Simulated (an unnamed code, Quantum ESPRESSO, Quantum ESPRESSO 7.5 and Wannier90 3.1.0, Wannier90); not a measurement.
## zigzag Ta chain, bond 2.40 Å, width 1.2 Å: Wannier functions and conductance

Aim: a Wannier model and the conductance steps that follow from it, for this wire: zigzag Ta chain, bond 2.40 Å, width 1.2 Å.

Main program and level: Quantum ESPRESSO 7.5 and Wannier90 3.1.0; plane-wave DFT, PBE, GBRV ultrasoft pseudopotentials (cross-check by the unnamed code with PAW datasets).

## 1. Set-up

The cell holds 2 atoms: 2 Ta. Cell: a = 9.000 Å, b = 8.000 Å, c = 4.157 Å, α = 90.0°, β = 90.0°, γ = 90.0°. Vacuum lies along a and b. The structure's axis is c.

## 2. Ground state

scf.in reads:

```
&control
  prefix = 'scf'
  outdir = './out'
  pseudo_dir = './pseudo'
  calculation = 'scf'
  tprnfor = .true.
/
&system
  ibrav = 0
  nat = 2
  ntyp = 1
  ecutwfc = 34
  ecutrho = 170
  occupations = 'smearing'
  smearing = 'mv'
  degauss = 0.005
/
&electrons
  conv_thr = 1e-07
  mixing_beta = 0.4
  electron_maxstep = 120
  mixing_mode = 'local-TF'
/
ATOMIC_SPECIES
  Ta  180.9479  ta_pbe_v1.uspp.F.UPF
CELL_PARAMETERS angstrom
  9.00000000000000 0.00000000000000 0.00000000000000
  0.00000000000000 8.00000000000000 0.00000000000000
  0.00000000000000 0.00000000000000 4.15692193816531
ATOMIC_POSITIONS crystal
  Ta  -0.066666666700 0.000000000000 0.000000000000
  Ta  0.066666666700 0.000000000000 0.500000000000
K_POINTS automatic
  1 1 16 0 0 0
```

On the command line:

```console
$ OMP_NUM_THREADS=1 mpirun -n 2 pw.x -nk 1 -in scf.in > scf.out
```

The program printed:

```text
Program PWSCF v.7.5 starts
[citation notice left out]

     Parallel version (MPI & OpenMP), running on       2 processor cores
     Number of MPI processes:                 2
     Threads/MPI process:                     1

     MPI processes distributed on     1 nodes
[...]
Current dimensions of program PWSCF are:
     Max number of different atomic species (ntypx) = 10
     Max number of k-points (npk) =  40000
     Max angular momentum in pseudopotentials (lmaxx) =  4
     Message from routine setup:
     using ibrav=0 with symmetry is DISCOURAGED, use correct ibrav instead

     R & G space division:  proc/nbgrp/npool/nimage =       2
     Subspace diagonalization in iterative solution of the eigenvalue problem:
     a serial algorithm will be used

     Parallelization info
     --------------------
     sticks:   dense  smooth     PW     G-vecs:    dense   smooth      PW
     Min        1744    1393    394                37800    27043    4131
     Max        1745    1394    395                37801    27044    4132
     Sum        3489    2787    789                75601    54087    8263

     Using Slab Decomposition

     bravais-lattice index     =            0
     lattice parameter (alat)  =      17.0075  a.u.
     unit-cell volume          =    2019.7656 (a.u.)^3
     number of atoms/cell      =            2
     number of atomic types    =            1
     number of electrons       =        26.00
     number of Kohn-Sham states=           17
     kinetic-energy cutoff     =      34.0000  Ry
     charge density cutoff     =     170.0000  Ry
     scf convergence threshold =      1.0E-07
     mixing beta               =       0.4000
     number of iterations used =            8  local-TF  mixing
     Exchange-correlation= SLA  PW   PBE  PBE
                           (   1   4   3   4   0   0   0)

     celldm(1)=  17.007535  celldm(2)=   0.000000  celldm(3)=   0.000000
     celldm(4)=   0.000000  celldm(5)=   0.000000  celldm(6)=   0.000000

     crystal axes: (cart. coord. in units of alat)
               a(1) = (   1.000000   0.000000   0.000000 )
               a(2) = (   0.000000   0.888889   0.000000 )
               a(3) = (   0.000000   0.000000   0.461880 )

     reciprocal axes: (cart. coord. in units 2 pi/alat)
               b(1) = (  1.000000  0.000000  0.000000 )
               b(2) = (  0.000000  1.125000  0.000000 )
               b(3) = (  0.000000  0.000000  2.165064 )

     PseudoPot. # 1 for Ta read from file:
     ./pseudo/ta_pbe_v1.uspp.F.UPF
     Pseudo is Ultrasoft + core correction, Zval = 13.0
     Generated by new atomic code, or converted to UPF format
     Using radial grid of  921 points,  7 beta functions with:
                l(1) =   0
                l(2) =   0
                l(3) =   1
                l(4) =   1
                l(5) =   2
                l(6) =   2
                l(7) =   3
     Q(r) pseudized with  6 coefficients,  rinner =    1.300   1.300   1.300
                                                       1.300   1.300   1.300
                                                       1.300

     atomic species   valence    mass     pseudopotential
     Ta               13.00   180.94790     Ta( 1.00)

      8 Sym. Ops., with inversion, found ( 4 have fractional translation)

   Cartesian axes

     site n.     atom                  positions (alat units)
         1        Ta     tau(   1) = (  -0.0666667   0.0000000   0.0000000  )
         2        Ta     tau(   2) = (   0.0666667   0.0000000   0.2309401  )

     number of k points=     9  Marzari-Vanderbilt smearing, width (Ry)=  0.0050
                       cart. coord. in units 2pi/alat
        k(    1) = (   0.0000000   0.0000000   0.0000000), wk =   0.1250000
        k(    2) = (   0.0000000   0.0000000   0.1353165), wk =   0.2500000
        k(    3) = (   0.0000000   0.0000000   0.2706329), wk =   0.2500000
        k(    4) = (   0.0000000   0.0000000   0.4059494), wk =   0.2500000
        k(    5) = (   0.0000000   0.0000000   0.5412659), wk =   0.2500000
        k(    6) = (   0.0000000   0.0000000   0.6765823), wk =   0.2500000
        k(    7) = (   0.0000000   0.0000000   0.8118988), wk =   0.2500000
        k(    8) = (   0.0000000   0.0000000   0.9472153), wk =   0.2500000
        k(    9) = (   0.0000000   0.0000000  -1.0825318), wk =   0.1250000

     Dense  grid:    75601 G-vectors     FFT dimensions: (  72,  64,  36)

     Smooth grid:    54087 G-vectors     FFT dimensions: (  64,  60,  30)

     Estimated max dynamical RAM per process >     240.28 MB

     Estimated total dynamical RAM >     480.56 MB

     Check: negative core charge=   -0.000003

     Initial potential from superposition of free atoms

     starting charge      25.9978, renormalised to      26.0000

     negative rho (up, down):  1.952E-01 0.000E+00
     Starting wfcs are   26 randomized atomic wfcs

     total cpu time spent up to now is        0.7 secs

     per-process dynamical memory:    38.3 Mb

     Self-consistent Calculation

     iteration #  1     ecut=    34.00 Ry     beta= 0.40
     Davidson diagonalization with overlap
     ethr =  1.00E-02,  avg # of iterations =  2.0

     negative rho (up, down):  1.958E-01 0.000E+00

     total cpu time spent up to now is        1.9 secs

     total energy              =    -283.15091374 Ry
     estimated scf accuracy    <       0.52387102 Ry

     iteration #  2     ecut=    34.00 Ry     beta= 0.40
[...]
negative rho (up, down):  1.958E-01 0.000E+00

[...]
total energy              =    -283.01305032 Ry
     estimated scf accuracy    <       0.30999703 Ry

     iteration #  3     ecut=    34.00 Ry     beta= 0.40
[...]
negative rho (up, down):  1.943E-01 0.000E+00

[...]
total energy              =    -283.06159787 Ry
     estimated scf accuracy    <       0.02851716 Ry

     iteration #  4     ecut=    34.00 Ry     beta= 0.40
[...]
negative rho (up, down):  1.934E-01 0.000E+00

[...]
total energy              =    -283.05617380 Ry
     estimated scf accuracy    <       0.02141478 Ry

     iteration #  5     ecut=    34.00 Ry     beta= 0.40
[...]
negative rho (up, down):  1.930E-01 0.000E+00

[...]
total energy              =    -283.05956467 Ry
     estimated scf accuracy    <       0.00547723 Ry

     iteration #  6     ecut=    34.00 Ry     beta= 0.40
[...]
negative rho (up, down):  1.929E-01 0.000E+00

[...]
total energy              =    -283.05959482 Ry
     estimated scf accuracy    <       0.00495303 Ry

     iteration #  7     ecut=    34.00 Ry     beta= 0.40
[...]
negative rho (up, down):  1.931E-01 0.000E+00

[...]
total energy              =    -283.05985604 Ry
     estimated scf accuracy    <       0.00065333 Ry

     iteration #  8     ecut=    34.00 Ry     beta= 0.40
[...]
negative rho (up, down):  1.930E-01 0.000E+00

[...]
total energy              =    -283.06010119 Ry
     estimated scf accuracy    <       0.00025598 Ry

     iteration #  9     ecut=    34.00 Ry     beta= 0.40
[...]
negative rho (up, down):  1.930E-01 0.000E+00

[...]
total energy              =    -283.06012617 Ry
     estimated scf accuracy    <       0.00007535 Ry

     iteration # 10     ecut=    34.00 Ry     beta= 0.40
[...]
negative rho (up, down):  1.931E-01 0.000E+00

[...]
total energy              =    -283.06013417 Ry
     estimated scf accuracy    <       0.00000880 Ry

     iteration # 11     ecut=    34.00 Ry     beta= 0.40
[...]
negative rho (up, down):  1.931E-01 0.000E+00

[...]
total energy              =    -283.06013667 Ry
     estimated scf accuracy    <       0.00000030 Ry

     iteration # 12     ecut=    34.00 Ry     beta= 0.40
[...]
negative rho (up, down):  1.931E-01 0.000E+00

[...]
total energy              =    -283.06013672 Ry
     estimated scf accuracy    <       0.00000017 Ry

     iteration # 13     ecut=    34.00 Ry     beta= 0.40
[...]
negative rho (up, down):  1.931E-01 0.000E+00

[...]
End of self-consistent calculation

          k = 0.0000 0.0000 0.0000 (  6745 PWs)   bands (ev):

   -68.7407 -68.3810 -36.0709 -35.5726 -35.3114 -35.0838 -34.8916 -33.7492
    -4.4300  -2.1750  -1.8027  -1.3337  -0.6414  -0.3672  -0.2499  -0.1969
     0.7173

          k = 0.0000 0.0000 0.1353 (  6769 PWs)   bands (ev):

   -68.7373 -68.3846 -36.0719 -35.5807 -35.3077 -35.0649 -34.8956 -33.7586
    -4.3783  -2.2650  -1.8368  -1.3157  -0.5871  -0.4170  -0.1725  -0.0960
     0.5780

          k = 0.0000 0.0000 0.2706 (  6767 PWs)   bands (ev):

   -68.7273 -68.3951 -36.0730 -35.6043 -35.2959 -35.0104 -34.9078 -33.7863
    -4.2250  -2.4634  -1.9164  -1.2684  -0.5558  -0.4966   0.0343   0.1920
     0.2256

          k = 0.0000 0.0000 0.4059 (  6747 PWs)   bands (ev):

   -68.7111 -68.4120 -36.0708 -35.6415 -35.2768 -34.9275 -34.9260 -33.8321
    -3.9748  -2.6696  -2.0010  -1.2251  -0.7584  -0.4205  -0.1874   0.3214
     0.5515

          k = 0.0000 0.0000 0.5413 (  6725 PWs)   bands (ev):

   -68.6891 -68.4348 -36.0615 -35.6898 -35.2512 -34.9542 -34.8191 -33.8955
    -3.6366  -2.8295  -2.0612  -1.3003  -0.9956  -0.4578  -0.3791   0.6445
     0.7742

          k = 0.0000 0.0000 0.6766 (  6730 PWs)   bands (ev):

   -68.6623 -68.4625 -36.0425 -35.7457 -35.2199 -34.9865 -34.6975 -33.9766
    -3.2273  -2.9184  -2.0814  -1.5854  -1.2412  -0.4417  -0.4288   0.7337
     0.9654

[...]
the Fermi energy is    -0.6300 ev

!    total energy              =    -283.06013675 Ry
     estimated scf accuracy    <          2.9E-09 Ry
     smearing contrib. (-TS)   =      -0.00029077 Ry
     internal energy E=F+TS    =    -283.05984598 Ry

     The total energy is F=E-TS. E is the sum of the following terms:
     one-electron contribution =    -336.36651135 Ry
     hartree contribution      =     162.20803027 Ry
     xc contribution           =     -84.08078286 Ry
     ewald contribution        =     -24.82058204 Ry

     convergence has been achieved in  13 iterations

     negative rho (up, down):  1.931E-01 0.000E+00

     Forces acting on atoms (cartesian axes, Ry/au):

     atom    1 type  1   force =     0.00825633    0.00000000    0.00000000
     atom    2 type  1   force =    -0.00825633    0.00000000    0.00000000

     Total force =     0.011676     Total SCF correction =     0.000052

[...]
=------------------------------------------------------------------------------=
   JOB DONE.
=------------------------------------------------------------------------------=
```

It took 16 s on 2 MPI ranks of Arm Neoverse V2, shared host; peak memory 0.55 GiB; 32 s of CPU time.

This step gave:

- free energy: -3851.2294 eV
- Fermi energy: -0.63 eV

The program's own clock; routines nest. Time by routine:

| routine | wall time (s) | calls |
| --- | --- | --- |
| PWSCF | 15.63 | 1 |
| electrons | 14.51 | 1 |
| c_bands | 6.03 | 13 |
| cegterg | 5.55 | 117 |
| h_psi | 4.46 | 440 |
| sum_band | 4.12 | 13 |
| fftw | 4.09 | 11741 |
| vloc_psi | 3.77 | 440 |
| newd | 3.11 | 14 |
| mix_rho | 1.13 | 13 |
| init_run | 0.66 | 1 |
| ffts | 0.58 | 1129 |
| calbec | 0.51 | 593 |
| forces | 0.35 | 1 |

The run needed 13 iterations to bring the estimated error under 1e-07 Ry; the largest force on any atom, held or free, is 0.21 eV/Å.

## 3. Full uniform mesh without symmetry

Wannier90 needs the states on a whole uniform mesh, listed point by point, without symmetry.

nscf.in, as its differences from the input of step 2:

```diff
@@ -1,7 +1,6 @@
 &control
-  prefix = 'scf'
+  prefix = 'nscf'
   outdir = './out'
   pseudo_dir = './pseudo'
-  calculation = 'scf'
-  tprnfor = .true.
+  calculation = 'nscf'
 /
@@ -16,5 +15,8 @@
   degauss = 0.005
+  nosym = .true.
+  noinv = .true.
+  nbnd = 37
 /
 &electrons
-  conv_thr = 1e-07
+  conv_thr = 1e-09
   mixing_beta = 0.4
@@ -22,2 +24,3 @@
   mixing_mode = 'local-TF'
+  diago_full_acc = .true.
 /
@@ -32,3 +35,11 @@
   Ta  0.066666666700 0.000000000000 0.500000000000
-K_POINTS automatic
-  1 1 16 0 0 0
+K_POINTS crystal
+8
+  0.0000000000 0.0000000000 0.0000000000 0.125
+  0.0000000000 0.0000000000 0.1250000000 0.125
+  0.0000000000 0.0000000000 0.2500000000 0.125
+  0.0000000000 0.0000000000 0.3750000000 0.125
+  0.0000000000 0.0000000000 0.5000000000 0.125
+  0.0000000000 0.0000000000 0.6250000000 0.125
+  0.0000000000 0.0000000000 0.7500000000 0.125
+  0.0000000000 0.0000000000 0.8750000000 0.125
```

On the command line:

```console
$ cp -r out/scf.save out/nscf.save
$ cp out/scf.xml out/nscf.xml
$ OMP_NUM_THREADS=1 mpirun -n 2 pw.x -nk 1 -in nscf.in > nscf.out
```

The program printed:

```text
[banner, memory and clock lines left out]
Program PWSCF v.7.5 starts
[citation notice left out]

[...]
bravais-lattice index     =            0
     lattice parameter (alat)  =      17.0075  a.u.
     unit-cell volume          =    2019.7656 (a.u.)^3
     number of atoms/cell      =            2
     number of atomic types    =            1
     number of electrons       =        26.00
     number of Kohn-Sham states=           37
     kinetic-energy cutoff     =      34.0000  Ry
     charge density cutoff     =     170.0000  Ry
     Exchange-correlation= SLA  PW   PBE  PBE
                           (   1   4   3   4   0   0   0)

[...]
PseudoPot. # 1 for Ta read from file:
     ./pseudo/ta_pbe_v1.uspp.F.UPF
     Pseudo is Ultrasoft + core correction, Zval = 13.0
     Generated by new atomic code, or converted to UPF format
     Using radial grid of  921 points,  7 beta functions with:
                l(1) =   0
                l(2) =   0
                l(3) =   1
                l(4) =   1
                l(5) =   2
                l(6) =   2
                l(7) =   3
     Q(r) pseudized with  6 coefficients,  rinner =    1.300   1.300   1.300
                                                       1.300   1.300   1.300
                                                       1.300

     atomic species   valence    mass     pseudopotential
     Ta               13.00   180.94790     Ta( 1.00)

     No symmetry found

[...]
number of k points=     8  Marzari-Vanderbilt smearing, width (Ry)=  0.0050
[...]
Dense  grid:    75601 G-vectors     FFT dimensions: (  72,  64,  36)

     Smooth grid:    54087 G-vectors     FFT dimensions: (  64,  60,  30)

     Check: negative core charge=   -0.000003

     The potential is recalculated from file :
     ./out/nscf.save/charge-density

     negative rho (up, down):  1.931E-01 0.000E+00
     Starting wfcs are   26 randomized atomic wfcs +   11 random wfcs

     Band Structure Calculation
     Davidson diagonalization with overlap

     ethr =  3.85E-12,  avg # of iterations = 46.2

     End of band structure calculation

          k = 0.0000 0.0000 0.0000 (  6745 PWs)   bands (ev):

   -68.7403 -68.3807 -36.0706 -35.5722 -35.3110 -35.0834 -34.8912 -33.7489
    -4.4298  -2.1748  -1.8024  -1.3335  -0.6412  -0.3670  -0.2497  -0.1968
     0.7174   1.0013   1.6975   1.7558   2.6094   3.5982   3.6249   4.4649
     4.6674   5.1420   5.1524   6.2775   7.5292   7.7243   8.5686   9.0897
     9.2938   9.4687   9.8529  10.1619  10.2870

          k = 0.0000 0.0000 0.2706 (  6767 PWs)   bands (ev):

   -68.7270 -68.3947 -36.0727 -35.6040 -35.2956 -35.0101 -34.9074 -33.7860
    -4.2248  -2.4632  -1.9162  -1.2681  -0.5555  -0.4964   0.0346   0.1922
     0.2258   1.0772   1.6631   1.7521   2.8495   3.7486   3.7592   4.5362
     4.7892   5.2385   5.2495   5.5779   7.6202   7.6953   8.4388   8.6359
     8.7150   8.7847   9.4826   9.8539  10.1474

[...]
the Fermi energy is    -0.6216 ev
     (compare with:    -0.6300 eV, computed in scf)

[...]
```

Run time: 12 s. Hardware: 2 MPI ranks; peak memory 0.24 GiB.

Read from the output:

| Item | Value |
| --- | --- |
| Fermi energy | -0.6216 eV |

The program's own clock; routines nest. Time by routine:

| routine | wall time (s) | calls |
| --- | --- | --- |
| PWSCF | 10.94 | 1 |
| electrons | 10.46 | 1 |
| c_bands | 10.46 | 1 |
| cegterg | 10.06 | 23 |
| h_psi | 6.15 | 401 |
| vloc_psi | 5.25 | 401 |
| fftw | 4.74 | 12822 |
| cdiaghg | 0.49 | 378 |
| h_psi:calbec | 0.44 | 401 |
| calbec | 0.44 | 401 |
| s_psi | 0.43 | 401 |
| add_vuspsi | 0.43 | 401 |
| init_run | 0.37 | 1 |
| newd | 0.22 | 1 |

[end of part 1 of 5]

[Logs are printed without paths, hosts, clocks, repeated set-up lines and the standing remarks that a program may print on its own settings, such as how far it seeks lower states.]

[Hosts, paths, dates, database ids (printed as entryN), source tags and the programs' standing remarks are cut or masked in the printed files.]

[Maps of the electrostatic potential energy from the unnamed code leave out the sawtooth potential of an applied field or a dipole correction, so their vacuum need not be flat; planar profiles and work functions include it.]
